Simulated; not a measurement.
## Random alloy of the zinc-blende GaAs-InAs line, x = 0.25 (64 atoms): geometry optimisation

How does random alloy of the zinc-blende GaAs-InAs line, x = 0.25 (64 atoms) relax, and what do bonds, charges and levels look like afterwards?

Method: Kohn-Sham DFT, PBE, PAW (set soft_2), plane waves.

Report form: the programs' logs are mostly left out.

## Step 1: Set-up

The cell holds 64 atoms: 24 Ga, 32 As and 8 In. Cell: a = 11.720 Å, b = 11.720 Å, c = 11.720 Å, α = 90.0°, β = 90.0°, γ = 90.0°. It derives from GaAs (zinc-blende GaAs-InAs) and InAs, repeated 2×2×2. Zinc-blende GaAs-InAs: 64 atoms, 8 of 32 Ga sites given to In at random, cell and internal coordinates interpolated linearly between the end members (Vegard's rule); not relaxed, displaced by a Gaussian of 0.02 Å. Lattice constants are starting values near those of PBE.

What the set-up can't give: The host structure and its lattice constant were typed by rule, without a check against the phase diagram. Only the Γ point is sampled in the main run, in a cell whose shortest periodic width is 12 Å.

## Step 2: Single point at the start

The forces at the start show how far the geometry lies from a minimum of this functional.

File input.yaml:

```yaml
crystal:
  lattice:
    - [11.72, 0.0, 0.0]
    - [0.0, 11.72, 0.0]
    - [0.0, 0.0, 11.72]
  atoms:
    - { symbol: Ga, position: [0.99929, 0.9999, 0.99635] }
    - { symbol: As, position: [0.1278, 0.12194, 0.12356] }
    - { symbol: Ga, position: [0.00086, 0.24787, 0.24819] }
    - { symbol: As, position: [0.12345, 0.37594, 0.37891] }
    - { symbol: Ga, position: [0.25007, 0.99809, 0.25092] }
    - { symbol: As, position: [0.37398, 0.12497, 0.37701] }
    - { symbol: Ga, position: [0.24872, 0.25002, 0.9985] }
    - { symbol: As, position: [0.37473, 0.37544, 0.12331] }
[... 52 atom lines left out ...]
    - { symbol: Ga, position: [0.75228, 0.50052, 0.74922] }
    - { symbol: As, position: [0.87588, 0.62642, 0.87608] }
    - { symbol: In, position: [0.74752, 0.74942, 0.50061] }
    - { symbol: As, position: [0.87606, 0.87664, 0.62629] }
kpoints:
  mp_grid: { grid: [1, 1, 1] }
hamiltonian:
  xc: pbe
scf:
  occupations: { method: fermi_dirac, width: 0.025 }
output:
  forces: true
```

On the command line:

```
$ dft run input.yaml --threads 4 --pin off --max-ram 8192MiB --backend cpu --events-out ev --progress --plain --runs-dir out
```

Run time: 32 s. Hardware: 4 threads of Arm Neoverse V1, shared host; peak memory 2.4 GiB.

Numbers from this run:

```
free energy            : -290983.5361 eV
free energy per atom   : -4546.6178 eV/atom
SCF cycles             : 11
r.m.s. force component : 0.4803 eV/Å
longest force          : 1.892 eV/Å
Fermi energy           : 7.46 eV
```

The r.m.s. force component of 0.48 eV/Å sets the starting point.

Length of the force by element:

| element | coordination | atoms | mean length of the force (eV/Å) | spread | least | most |
| --- | --- | --- | --- | --- | --- | --- |
| As | all | 32 | 0.979 | 0.557 | 0.0983 | 1.89 |
| Ga | all | 24 | 0.271 | 0.123 | 0.0501 | 0.677 |
| In | all | 8 | 0.385 | 0.208 | 0.0827 | 0.747 |

## Step 3: Cell and atoms relaxed

Cell and atoms are freed together, to release stress as well as forces.

Edit input.yaml of step 2 so:

```diff
@@ -15 +15,5 @@
   forces: true
+relax:
+  f_tol: 0.04
+  max_steps: 150
+  cell: {}
```

Wall time 4.2 min (4 threads); peak memory 2.5 GiB; 16 min of CPU time.

Relaxation path:

| step | energy less that of the first step (eV) | largest force component (eV/Å) | pressure (GPa) | volume (Å³) |
| --- | --- | --- | --- | --- |
| 1 | 0.0000 | 1.6187 | 1.83 | 1609.84 |
| 2 | -2.4750 | 0.2228 | -0.56 | 1657.92 |
| 3 | -2.5642 | 0.0857 | 0.05 | 1639.78 |
| 4 | -2.5180 | 0.1440 | 0.05 | 1637.67 |
| 5 | -2.5774 | 0.0321 | 0.01 | 1640.61 |
| 6 | -2.5795 | 0.0529 | -0.03 | 1641.06 |
| 7 | -2.5821 | 0.0218 | 0.00 | 1640.57 |
| 8* | -2.5886 | 0.0218 | 0.00 | 1640.57 |

Relaxation steps marked * repeat the geometry before them on a plane-wave basis chosen anew for their cell, so energy and pressure can jump there. Relaxation step 4 was tried and not accepted.

| cell as run | before | after | change |
| --- | --- | --- | --- |
| a (Å) | 11.720 | 11.843 | +1.0 % |
| b (Å) | 11.720 | 11.785 | +0.6 % |
| c (Å) | 11.720 | 11.756 | +0.3 % |
| α (°) | 90.00 | 89.36 | -0.7 % |
| β (°) | 90.00 | 89.76 | -0.3 % |
| γ (°) | 90.00 | 90.33 | +0.4 % |
| volume (Å³/atom) | 25.15 | 25.63 | +1.9 % |

The atoms that moved most (Å, as changes of fractional coordinates times the final cell):

| atom | dx | dy | dz | length |
| --- | --- | --- | --- | --- |
| As48 | -0.101 | 0.113 | 0.150 | 0.213 |
| As42 | -0.028 | -0.210 | -0.013 | 0.212 |
| As14 | -0.204 | 0.005 | -0.008 | 0.205 |
| As38 | 0.187 | 0.021 | 0.033 | 0.191 |
| As4 | 0.107 | -0.086 | -0.112 | 0.177 |
| As36 | -0.147 | 0.057 | -0.077 | 0.175 |
| As40 | 0.120 | 0.020 | 0.121 | 0.172 |
| As54 | -0.004 | 0.041 | -0.163 | 0.168 |

The relaxation changed the energy by -40.4 meV/atom, and atoms moved by 0.11 Å r.m.s., 0.21 Å at most.

## Step 4: Distances and neighbours after relaxation

Bonds before and after, by the cutoffs listed below:

| pair | bonds before | bonds after | mean before (Å) | mean after (Å) | spread before (Å) | spread after (Å) |
| --- | --- | --- | --- | --- | --- | --- |
| As-Ga | 96 | 96 | 2.537 | 2.519 | 0.029 | 0.014 |
| As-In | 32 | 32 | 2.539 | 2.664 | 0.027 | 0.009 |

Density 5.05 g/cm³, 25.63 Å³ an atom.

Pair distribution functions g(r), in bins of 0.2 Å:

| r (Å) | total | As-As | As-Ga | As-In | Ga-Ga | Ga-In | In-In |
| --- | --- | --- | --- | --- | --- | --- | --- |
| 2.40 | 0.42 | 0.00 | 1.11 | 0.00 | 0.00 | 0.00 | 0.00 |
| 2.60 | 5.82 | 0.00 | 11.75 | 11.45 | 0.00 | 0.00 | 0.00 |
| 2.80 | 0.00 | 0.00 | 0.00 | 0.00 | 0.00 | 0.00 | 0.00 |
| 3.00 | 0.00 | 0.00 | 0.00 | 0.00 | 0.00 | 0.00 | 0.00 |
| 3.20 | 0.00 | 0.00 | 0.00 | 0.00 | 0.00 | 0.00 | 0.00 |
| 3.40 | 0.00 | 0.00 | 0.00 | 0.00 | 0.00 | 0.00 | 0.00 |
| 3.60 | 0.00 | 0.00 | 0.00 | 0.00 | 0.00 | 0.00 | 0.00 |
| 3.80 | 0.00 | 0.00 | 0.00 | 0.00 | 0.00 | 0.00 | 0.00 |
| 4.00 | 1.59 | 4.81 | 0.00 | 0.00 | 2.60 | 0.20 | 0.00 |
| 4.20 | 4.83 | 7.03 | 0.00 | 0.00 | 11.80 | 12.50 | 14.95 |
| 4.40 | 0.63 | 2.25 | 0.00 | 0.00 | 0.00 | 0.72 | 0.00 |
| 4.60 | 0.10 | 0.00 | 0.23 | 0.12 | 0.00 | 0.00 | 0.00 |
| 4.80 | 2.96 | 0.00 | 6.25 | 4.93 | 0.00 | 0.00 | 0.00 |
| 5.00 | 1.89 | 0.00 | 3.34 | 5.06 | 0.00 | 0.00 | 0.00 |
| 5.20 | 0.18 | 0.00 | 0.45 | 0.10 | 0.00 | 0.00 | 0.00 |
| 5.40 | 0.00 | 0.00 | 0.00 | 0.00 | 0.00 | 0.00 | 0.00 |
| 5.60 | 0.01 | 0.04 | 0.00 | 0.00 | 0.00 | 0.00 | 0.00 |
| 5.80 | 1.00 | 1.96 | 0.00 | 0.00 | 2.13 | 1.89 | 2.38 |
| 6.00 | 0.70 | 1.31 | 0.00 | 0.00 | 1.39 | 1.63 | 1.15 |
| 6.20 | 0.33 | 0.20 | 0.69 | 0.13 | 0.00 | 0.00 | 0.00 |
| 6.40 | 2.06 | 0.00 | 4.11 | 4.14 | 0.00 | 0.00 | 0.00 |
| 6.60 | 0.63 | 0.00 | 1.16 | 1.59 | 0.00 | 0.00 | 0.00 |
| 6.80 | 0.00 | 0.00 | 0.00 | 0.00 | 0.00 | 0.00 | 0.00 |
| 7.00 | 0.39 | 1.42 | 0.00 | 0.00 | 0.14 | 0.14 | 0.00 |
| 7.20 | 3.38 | 5.52 | 0.00 | 0.00 | 7.74 | 8.34 | 7.81 |
| 7.40 | 1.08 | 2.42 | 0.34 | 0.23 | 1.34 | 1.39 | 0.00 |
| 7.60 | 1.71 | 0.04 | 3.29 | 3.69 | 0.00 | 0.00 | 0.00 |
| 7.80 | 0.92 | 0.00 | 1.90 | 1.65 | 0.00 | 0.00 | 0.00 |

Bonds by pair of elements; cutoffs follow the first minimum of g(r), held within bounds set by covalent radii, and pairs that aren't listed don't count as bonded:

| pair A-B | cutoff (Å) | bonds | mean length (Å) | spread (Å) | shortest (Å) | B about A | A about B |
| --- | --- | --- | --- | --- | --- | --- | --- |
| As-Ga | 2.93 | 96 | 2.52 | 0.014 | 2.48 | 3 | 4 |
| As-In | 3.08 | 32 | 2.66 | 0.009 | 2.65 | 1 | 4 |

How many atoms have how many bonded neighbours:

| element | mean | 4 |
| --- | --- | --- |
| As | 4 | 32 |
| Ga | 4 | 24 |
| In | 4 | 8 |

Bond angles, per cent of each kind in bins of 5°:

| angle (°) | As-Ga-As | Ga-As-Ga | Ga-As-In | As-In-As | In-As-In |
| --- | --- | --- | --- | --- | --- |
| 100–105 | 1.4 | 0.0 | 2.9 | 4.2 | 53.8 |
| 105–110 | 56.9 | 45.0 | 70.0 | 50.0 | 46.2 |
| 110–115 | 41.0 | 50.5 | 27.1 | 45.8 | 0.0 |
| 115–120 | 0.7 | 4.6 | 0.0 | 0.0 | 0.0 |

Bond angles (no mean is given where the spread exceeds 20°):

| angle | count | mean (°) | spread (°) |
| --- | --- | --- | --- |
| As-Ga-As | 144 | 110 | 2 |
| Ga-As-Ga | 109 | 110 | 2.1 |
| Ga-As-In | 70 | 109 | 2.3 |
| As-In-As | 48 | 109 | 2.6 |
| In-As-In | 13 | 105 | 1.9 |

Rings of the network by King's shortest-path rule, up to 12 atoms, one path for each pair of neighbours; H, halogens, alkali and alkaline-earth atoms are left out, and the last column divides by all other atoms, bonded or not:

| ring size (atoms) | rings | per network atom |
| --- | --- | --- |
| 6 | 128 | 2 |

First main peaks of g(r), for some of the pairs, lie near 4.12 Å (As-As), 2.52 Å (As-Ga), 2.67 Å (As-In), 4.14 Å (Ga-Ga), 4.21 Å (Ga-In) and 4.21 Å (In-In). Counting bonds as in the table, all As atoms have 4, all Ga atoms have 4 and all In atoms have 4 bonded neighbours. The As-Ga-As angle averages 110° with a spread of 2°. All rings counted have 6 atoms.

## Step 5: Single point at the relaxed geometry

The electronic structure is read at the final geometry, in a run of its own.

File input.yaml:

```yaml
crystal:
  lattice:
    - [11.84246, -0.03448, 0.02469]
    - [-0.03448, 11.78434, 0.06529]
    - [0.02469, 0.06529, 11.75621]
  atoms:
    - { symbol: Ga, position: [0.00517, 0.996, 0.99964] }
    - { symbol: As, position: [0.12484, 0.12294, 0.12439] }
    - { symbol: Ga, position: [0.00765, 0.24973, 0.24764] }
    - { symbol: As, position: [0.13245, 0.36876, 0.36938] }
    [... 54 atom lines left out ...]
    - { symbol: Ga, position: [0.49886, 0.74845, 0.75025] }
    - { symbol: As, position: [0.63011, 0.86593, 0.87014] }
    - { symbol: Ga, position: [0.74886, 0.50704, 0.75425] }
    - { symbol: As, position: [0.87726, 0.62505, 0.87616] }
    - { symbol: In, position: [0.74907, 0.75037, 0.50129] }
    - { symbol: As, position: [0.8843, 0.87813, 0.62899] }
kpoints:
  mp_grid: { grid: [1, 1, 1] }
hamiltonian:
  xc: pbe
scf:
  occupations: { method: fermi_dirac, width: 0.025 }
output:
  forces: true
  stress: true
  populations: true
  dos:
    method: { smearing: { sigma: 0.08 } }
    de: 0.05
    projected: { site_lists: { As: [As], Ga: [Ga], In: [In] } }
  eigenvalues: true
  write_density: true
  write_potential: true
  volumetric_format: npy
```

Run time: 45 s. Hardware: 4 threads; peak memory 2.5 GiB; 2.9 min of CPU time.

The run gave:

```
free energy                             : -290986.1246 eV
free energy per atom                    : -4546.6582 eV/atom
SCF cycles                              : 8
pressure                                : 0.002634 GPa
r.m.s. force component                  : 0.0096 eV/Å
longest force                           : 0.02404 eV/Å
Fermi energy                            : 7.224 eV
levels partly filled by over 2 per cent : 3
spilling of the projection              : 0.001332
```

Löwdin charges by element (they lack the spilled electrons, 0.019 e an atom on average):

| element | coordination | atoms | mean charge (e) | spread | least | most |
| --- | --- | --- | --- | --- | --- | --- |
| As | all | 32 | -0.0869 | 0.0512 | -0.204 | -0.0258 |
| Ga | all | 24 | 0.0688 | 0.0023 | 0.0639 | 0.074 |
| In | all | 8 | 0.290 | 0.002 | 0.287 | 0.293 |

Charge against the make-up of the first shell:

| In neighbours of As | atoms | mean charge (e) |
| --- | --- | --- |
| 0 | 11 | -0.03 |
| 1 | 12 | -0.087 |
| 2 | 7 | -0.143 |
| 3 | 2 | -0.2 |

States in the cell by windows of 1 eV, zero at the Fermi level; the larger projections on atomic orbitals stand beside the total:

| from (eV) | to (eV) | total | As p | Ga p | Ga s | In p | As s |
| --- | --- | --- | --- | --- | --- | --- | --- |
| -14 | -13 | 0.0 | 0.0 | 0.0 | 0.0 | 0.0 | 0.0 |
| -13 | -12 | 1.7 | 0.0 | 0.0 | 0.5 | 0.0 | 1.1 |
| -12 | -11 | 12.3 | 0.4 | 1.7 | 2.1 | 0.5 | 6.9 |
| -11 | -10 | 36.4 | 0.7 | 5.6 | 3.2 | 1.5 | 23.2 |
| -10 | -9 | 13.6 | 0.0 | 2.3 | 0.0 | 0.8 | 9.9 |
| -9 | -7 | 0.0 | 0.0 | 0.0 | 0.0 | 0.0 | 0.0 |
| -7 | -6 | 21.0 | 8.9 | 0.9 | 9.7 | 0.3 | 0.3 |
| -6 | -5 | 27.7 | 11.5 | 1.6 | 7.8 | 0.4 | 2.3 |
| -5 | -4 | 7.1 | 2.9 | 0.2 | 1.9 | 0.0 | 1.2 |
| -4 | -3 | 29.6 | 16.9 | 7.6 | 1.5 | 0.9 | 1.2 |
| -3 | -2 | 36.5 | 21.9 | 9.4 | 0.4 | 3.9 | 0.2 |
| -2 | -1 | 50.8 | 36.5 | 11.0 | 0.0 | 2.8 | 0.0 |
| -1 | 0 | 19.2 | 13.5 | 1.8 | 1.0 | 1.7 | 0.7 |
| 0 | 1 | 10.0 | 2.7 | 1.9 | 2.2 | 0.5 | 1.7 |
| 1 | 2 | 15.3 | 3.7 | 4.2 | 2.4 | 1.4 | 1.4 |
| 2 | 3 | 43.8 | 11.6 | 11.2 | 6.5 | 4.1 | 4.6 |
| 3 | 4 | 11.5 | 3.4 | 3.9 | 1.1 | 1.6 | 0.2 |
| 4 | 5 | 45.8 | 12.6 | 15.9 | 2.6 | 5.4 | 1.6 |

Between -26 and -14 eV lie 320 more states.

The stored curve holds about 576 of the 896 electrons; the rest, give or take the few that broadening carries across the Fermi level, lie in deeper levels below its range.

The levels nearest the highest filled one (over half full), pooled over k-points and spins:

| level less the highest filled one (eV) | occupation |
| --- | --- |
| -0.805 | 2 |
| -0.787 | 2 |
| -0.717 | 2 |
| -0.224 | 2 |
| -0.0287 | 1.94 |
| 0 | 1.83 |
| 0.112 | 0.222 |
| 0.651 | 0 |
| 0.765 | 0 |
| 0.834 | 0 |
| 0.861 | 0 |
| 1.55 | 0 |

Valence density in the ac plane at fractional y = 0.248, with atoms of Ga and In within 0.2 Å of it. It is the smooth field of the valence electrons, not physical close to the nuclei.

Ten steps, logarithmic in the rise over the least value, from '0' (0 e/Å³) to '9' (29 e/Å³), each cell a mean:
```
000001267621000000000024665210000
000000122210000000000012332100000
000000000000000000000000000000000
111000000000001111100000000000011
542100000000012354210000000000124
764100000000013677420000000000146
653100000000013576410000000000136
321100000000001233210000000000112
000000000000000010000000000000000
000000011100000000000001111000000
000000123311000000000013443100000
000001279831000000000125775200000
000001268731000000000125665210000
000001122211000000000012332100000
000000000000000000000000000000000
111000000000001111000000000000011
431100000000011353210000000000113
973100000000013798310000000000137
863100000000012586310000000000126
321100000000001122110000000000012
000000000000000000000000000000000
000000111100000000000011111000000
000001245311000000000013554200000
000001389731000000000025776310000
```
Columns run along a (11.8 Å), rows up along c (11.8 Å). Atoms in or near the plane, at fractional coordinates: Ga at (0.01, 0.25), Ga at (0.25, 0.00), In at (0.00, 0.75), Ga at (0.25, 0.50), Ga at (0.49, 0.25), In at (0.75, 0.00), In at (0.50, 0.75), In at (0.75, 0.50).

Electrostatic potential energy in the ac plane at fractional y = 0.248, with atoms of Ga and In within 0.2 Å of it. With pseudopotentials it is smooth inside the atoms' cores, unlike the true potential.

Ten even steps from '0' (-33 eV) to '9' (11 eV), each cell a mean:
```
999998533458999999999861000589999
999999866689999999999986445899999
999999999999999999999999889999999
778999999999998877899999999999987
125899999999986312589999999999841
002799999999973000168999999999610
003799999999984000269999999999730
457899999999987433689999999999874
889999999999999888999999999999998
999999988899999999999998778999999
999999754568999999999973114799999
999998533347999999999840000589999
999998533347999999999850001589999
999999865578999999999985335899999
999999998999999999999998888999999
889999999999999878899999999999998
457899999999987444689999999999875
334799999999985333479999999999843
335899999999985433589999999999853
567999999999998656799999999999976
999999999999999999999999999999999
999999887899999999999998778899999
999998644468999999999973112689999
999997433348999999999850000489999
```
Columns run along a (11.8 Å; values clipped at the 3rd and 97th percentile), rows up along c (11.8 Å). Atoms in or near the plane, at fractional coordinates: Ga at (0.01, 0.25), Ga at (0.25, 0.00), In at (0.00, 0.75), Ga at (0.25, 0.50), Ga at (0.49, 0.25), In at (0.75, 0.00), In at (0.50, 0.75), In at (0.75, 0.50).

Mean Löwdin charges: As -0.09, Ga +0.07, In +0.29 e. Charges this small depend on the projection, at times even in sign. The charge on As changes by -0.057 e for each In neighbour that takes the place of another kind, on average. Within 0.4 eV of the Fermi level the largest share is As p (66 % of the projected weight).

The surroundings of In25, one of the 8 In atoms, nearest first, numbered as they follow in the input and with coordinates relative to it.

| atom | x | y | z | distance (Å) | bonds | Löwdin charge (e) |
| --- | --- | --- | --- | --- | --- | --- |
| In25 | 0.00 | 0.00 | 0.00 | 0.00 | 4 | 0.29 |
| As54 | -1.55 | 1.47 | -1.59 | 2.66 | 4 | -0.14 |
| As48 | -1.63 | -1.40 | 1.58 | 2.67 | 4 | -0.20 |
| As26 | 1.50 | 1.54 | 1.58 | 2.67 | 4 | -0.09 |
| As4 | 1.52 | -1.58 | -1.53 | 2.67 | 4 | -0.08 |
| Ga19 | 0.00 | 2.90 | -2.95 | 4.14 | 4 | 0.07 |
| Ga31 | 2.93 | 2.94 | 0.04 | 4.14 | 4 | 0.07 |
| Ga21 | 2.94 | -0.05 | -2.94 | 4.16 | 4 | 0.07 |
| Ga29 | 2.95 | 0.04 | 2.98 | 4.19 | 4 | 0.07 |
| In11 | 0.01 | -2.97 | 2.97 | 4.19 | 4 | 0.29 |
| Ga3 | 0.04 | -2.99 | -2.97 | 4.21 | 4 | 0.07 |
| Ga15 | 2.96 | -2.99 | -0.05 | 4.21 | 4 | 0.06 |
| In63 | -3.03 | 2.94 | 0.04 | 4.22 | 4 | 0.29 |
| Ga27 | -0.01 | 2.96 | 3.01 | 4.23 | 4 | 0.07 |
| In47 | -3.03 | -2.96 | -0.03 | 4.23 | 4 | 0.29 |
| Ga53 | -3.03 | 0.00 | -2.98 | 4.25 | 4 | 0.07 |
| Ga61 | -3.02 | 0.09 | 3.00 | 4.26 | 4 | 0.07 |

The column of bonds counts only the pairs As-Ga within 2.93 Å, As-In within 3.08 Å; other neighbours, such as metal atoms beside each other in a compound, aren't counted, and periodic images can show an atom twice.

## Step 6: K-mesh 2×2×2

A denser mesh tests the sampling of the Brillouin zone.

Edit input.yaml of step 5 so:

```diff
@@ -8,3 +8,3 @@
 kpoints:
-  mp_grid: { grid: [1, 1, 1] }
+  mp_grid: { grid: [2, 2, 2] }
 hamiltonian:
@@ -22,4 +22 @@
   eigenvalues: true
-  write_density: true
-  write_potential: true
-  volumetric_format: npy
```

Wall time 9.5 min (4 threads); peak memory 6.4 GiB; 36 min of CPU time.

The program notes that it cut back its work space to fit the memory limit.

Geometry and reference: those of the single point at the relaxed geometry.

Forces differ from those of the single point at the relaxed geometry by 72 meV/Å r.m.s.; the energy by -80 meV/atom and the pressure by -1.1 GPa. It took 9.5 min and 9 cycles; the reference's time can't be set against it, since the two runs asked for unlike analyses.

(Continued in part 2 of 2.)

[Logs are printed without paths, hosts, clocks, repeated set-up lines and the standing remarks that a program may print on its own settings, such as how far it seeks lower states.]

[Hosts, paths, dates, database ids (printed as entryN), source tags and the programs' standing remarks are cut or masked in the printed files.]
